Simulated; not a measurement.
# 1 ML Fe on Ir(001), 1 substrate layers: which magnetic order is lowest, part 2 of 2

Aim: find out whether 1 ML Fe on Ir(001), 1 substrate layers carries moments, and which collinear order costs least.

Plane-wave spin-polarised DFT; first run at PBE; each input names its own settings.

So far, largest site moment (μB): step 4 (start 1: ferro +) 2.57.

## (5) Run 2 (antiferro q=(1/2,1/2,0) +−)

Level of this step: PBE; plane-wave spin-polarised DFT, collinear, PAW, self-consistent single point; PAW set soft_1.

Wavevectors q are in fractions of the reciprocal vectors of the first cell as typed.

Opposed moments come next; the k mesh has the same density, so that energies compare.

The cell is doubled to 4 atoms to hold this order.

File input.yaml:

```yaml
crystal:
  lattice:
    - [5.418136, 0.0, 0.0]
    - [2.709068, 2.709068, 0.0]
    - [0.0, 0.0, 15.7794]
  atoms:
    - { symbol: Ir, position: [0.0, 0.0, 0.44992152] }
    - { symbol: Ir, position: [0.5, 0.0, 0.44992152] }
    - { symbol: Fe, position: [0.0, 0.5, 0.55007848], spin: 2.8 }
    - { symbol: Fe, position: [0.5, 0.5, 0.55007848], spin: -2.8 }
magnetization:
  spin_polarized: true
kpoints:
  mp_grid: { grid: [8, 16, 1] }
hamiltonian:
  xc: pbe
  pseudopotentials: { kind: paw, paw: { folder: soft_1 } }
scf:
  occupations: { method: fermi_dirac, width: 0.05 }
checkpoint:
  write: ground.run
  compress: false
  write_wavefunctions: false
  write_every: 100000
output:
  write_density: true
  write_potential: true
  elf: true
  volumetric_format: npy
```

Started as:

```console
dft run input.yaml --threads 4 --pin off --max-ram 8192MiB --backend cpu --events-out ev --progress --plain --runs-dir out
```

Numbers of over 12 decimals in the logs are rounded to 6 here.

The log of the run:

```text
[...]
Crystal: 4 atoms, lattice volume = 231.612 Å³
Basis set: ecut = 420 eV, 4517 PW (Γ)
Bands: 43, of which v1, the nominal top of the filled ones, is band 33 counted from 1 (32 counted from 0)
Symmetry: 8 space group operations
[...]
k-points: 25 of 128
[...]
Starting moments: Σ|m| = 5.6 μB on 2 of 4 sites
Starting magnetic order: antiferromagnet; a translation exchanges its spin sublattices: spin-degenerate at every k-point
[...]
SCF iter   1: F=—  HF=-32832.071610 eV  |F-HF|=—  |Δ(HF+E_count)|=         —  Δρ=3.50e-2 (↑3.50e-2 ↓3.50e-2)  dr2=1.26e1  dr2_m=1.79e0  M=0.000 μB ∫|m|=7.049 μB  β_m=0.30  ethr=3.10e-3  ⟨swp⟩=10.3  Hψ=5468  notcnv=0  defer=3
[...]
SCF iter  11: F=-32830.496491 eV  HF=-32830.496491 eV  |F-HF|=9.60e-9  |Δ(HF+E_count)|=   1.30e-7  Δρ=1.27e-6 (↑1.27e-6 ↓1.27e-6)  dr2=1.44e-8  dr2_m=1.26e-9  M=0.000 μB ∫|m|=6.229 μB  ethr=1.52e-10  ⟨swp⟩=10.6  Hψ=3763  notcnv=0
SCF 1 converged in 11 iterations: F = -32830.496491 eV  dr2 = 1.44e-8
[...]
WARN: The output density's exchange-correlation potential varies sharply where the density is thin. Do not read a vacuum level from v_tot or v_xc, or from such a field of the output density. On a cell that repeats whose density bears no net charge and no dipole along the vacuum's axis use v_es (v_loc + v_h of the components); under efield.dipole_correction with no amplitude use v_es + v_field, which holds any externa [...]
SCF converged after 11 iterations
Magnetization: 0.0000 μB (33.0000 up, 33.0000 down)
Absolute magnetization: 6.2325 μB (∫|ρ↑−ρ↓|, with the PAW one-centre terms)
[...]
Per-site moments (μB) at R_I (Å): [(-1.4251600321922276e-16, 1.024400), (9.963545988156378e-18, 1.024400), (2.778258, 1.024400), (-2.778258, 1.024400)]
Free energy (F): -32830.496491 eV
[...]
Internal energy: -32830.448139 eV  (E = F + TS)
E sigma→0 (E₀):  -32830.472315 eV
Entropy (-TS):   -0.048352 eV (-12.088 meV/atom)
Fermi energy:    1.262588 eV
[...]
--- Band table (eV; the first three rows and the last of 50) ---
  k-point 0 ↑: bands = [... 29 lower, 0.4706, 0.4706, 1.7175, 1.8826, 1.9597, 2.0149, 2.0149, 2.4757, ... 6 higher]
  k-point 1 ↑: bands = [... 29 lower, 0.5060, 0.5513, 1.5822, 1.7315, 1.8324, 2.0657, 2.0859, 2.4104, ... 6 higher]
  k-point 2 ↑: bands = [... 29 lower, 0.4631, 0.7973, 1.2661, 1.4174, 1.6967, 1.8218, 2.1007, 2.2414, ... 6 higher]
  k-point 24 ↓: bands = [... 29 lower, -0.6878, -0.2129, 0.1650, 0.3176, 1.1048, 1.7253, 1.9041, 2.0540, ... 6 higher]
```

The job ended after 12 s (4 threads of Arm Neoverse V1, shared host; peak memory 0.87 GiB).

Site moment by atom:

```tsv
atom	site moment (μB)
Ir1	0.00
Ir2	0.00
Fe3	2.78
Fe4	-2.78
```

The run ends antiferromagnetic, with moments up to 2.78 μB, 86.2 meV an atom below the first run in free energy.

## (6) Start 3: antiferro q=(0,1/2,0) +−

The density is converged from the given moments; the state reached depends on that start.

The cell is doubled to 4 atoms to hold this order.

This run holds the same structure in another cell (a 5.418 → 2.709 Å, b 3.831 → 5.418 Å, γ 45.0 → 90.0°).

input.yaml, the sections that differ from step 5:

```yaml
crystal:
  lattice:
    - [2.709068, 0.0, 0.0]
    - [0.0, 5.418136, 0.0]
    - [0.0, 0.0, 15.7794]
  atoms:
    - { symbol: Ir, position: [0.0, 0.0, 0.44992152] }
    - { symbol: Ir, position: [0.0, 0.5, 0.44992152] }
    - { symbol: Fe, position: [0.5, 0.25, 0.55007848], spin: 2.8 }
    - { symbol: Fe, position: [0.5, 0.75, 0.55007848], spin: -2.8 }
kpoints:
  mp_grid: { grid: [16, 8, 1] }
# magnetization, hamiltonian, scf, checkpoint: as in step 5
# output: removed
```

The log of the run:

```text
[...]
Crystal: 4 atoms, lattice volume = 231.612 Å³
Basis set: ecut = 420 eV, 4515 PW (Γ)
Bands: 43, of which v1, the nominal top of the filled ones, is band 33 counted from 1 (32 counted from 0)
Symmetry: 4 space group operations
[...]
k-points: 45 of 128
[...]
Starting moments: Σ|m| = 5.6 μB on 2 of 4 sites
[...]
Absolute magnetization: 5.9269 μB (∫|ρ↑−ρ↓|, with the PAW one-centre terms)
[...]
Per-site moments (μB) at R_I (Å): [(1.2153494970724908e-16, 1.024400), (-2.7696150943175523e-16, 1.024400), (2.617389, 1.024400), (-2.617389, 1.024400)]
Free energy (F): -32830.274977 eV
[...]
Internal energy: -32830.226312 eV  (E = F + TS)
E sigma→0 (E₀):  -32830.250645 eV
Entropy (-TS):   -0.048665 eV (-12.166 meV/atom)
Fermi energy:    1.290287 eV
[...]
[key lines of the parts left out:]
SCF converged after 12 iterations
Magnetization: 0.0000 μB (33.0000 up, 33.0000 down)
```

It took 14 s on 4 threads; peak memory 0.85 GiB; 55 s of CPU time.

Site moment by atom:

```tsv
atom	site moment (μB)
Ir1	0.00
Ir2	0.00
Fe3	2.62
Fe4	-2.62
```

The run ends antiferromagnetic, with moments up to 2.62 μB, 30.8 meV an atom below the first run in free energy.

## (7) The states side by side

Lowest of the starts tried; no proof of the ground state. Ranking, by row:

```tsv
typed order	final state	order kept	energy over the lowest (meV an atom)	energy (meV a magnetic atom)	largest moment (μB)	net moment (μB a cell)	atoms
antiferro q=(1/2,1/2,0) +-	antiferromagnetic	yes	0	0	2.778	0	4
antiferro q=(0,1/2,0) +-	antiferromagnetic	yes	55.38	110.8	2.617	0	4
ferro +	ferromagnetic	yes	86.17	172.3	2.569	3.098	2
```

## (8) Against a Heisenberg model

Couplings from a run on the lowest state (constrained moments), for some of the shells:

```tsv
pair	distance (Å)	mean J (meV)	range within the shell (meV)
Fe–Fe	2.71	-18.3	0
Fe–Fe	3.83	2.39	0
Fe–Fe	5.42	-1.23	0
```

With E = −Σ J e·e over ordered pairs, summed pair by pair out to 6.06 Å, the orders cost (meV a magnetic atom):

```tsv
typed order	self-consistent	from the couplings
antiferro q=(1/2,1/2,0) +-	0.0	0.0
antiferro q=(0,1/2,0) +-	110.8	108.2
ferro +	172.3	178.1
```

## (9) Results

* lowest state found: antiferromagnetic (typed antiferro q=(1/2,1/2,0) +−)
* largest site moment in that state: 2.78 μB
* net moment a cell in that state: 0 μB
* next state: antiferromagnetic, 111 meV a magnetic atom higher

Of the runs that finished, the antiferromagnetic state from the start «antiferro q=(1/2,1/2,0) +−» lies lowest, with moments up to 2.78 μB, 111 meV a magnetic atom below the next, another antiferromagnetic state. The couplings rank the orders as the self-consistent runs do; the largest miss is 5.80 meV, on an order at 172 meV.

Caveats: Only free energies at a smearing of 0.05 eV are compared; with states at the Fermi level the differences shift at zero width. Only the starts of this study were tried, which is no proof of the ground state: further patterns and wavevectors are not in the ranking.

[Logs and program files are shortened in this print: banners, set-up blocks, solver, clock and traceback lines can be left out without a mark of their own.]

[Logs are printed without paths, hosts, clocks, repeated set-up lines and the standing remarks that a program may print on its own settings, such as how far it seeks lower states.]

[Hosts, paths, dates, database ids (printed as entryN), source tags and the programs' standing remarks are cut or masked in the printed files.]

[Where a cell is said to come from a database of computed structures, the database is the Materials Project.]
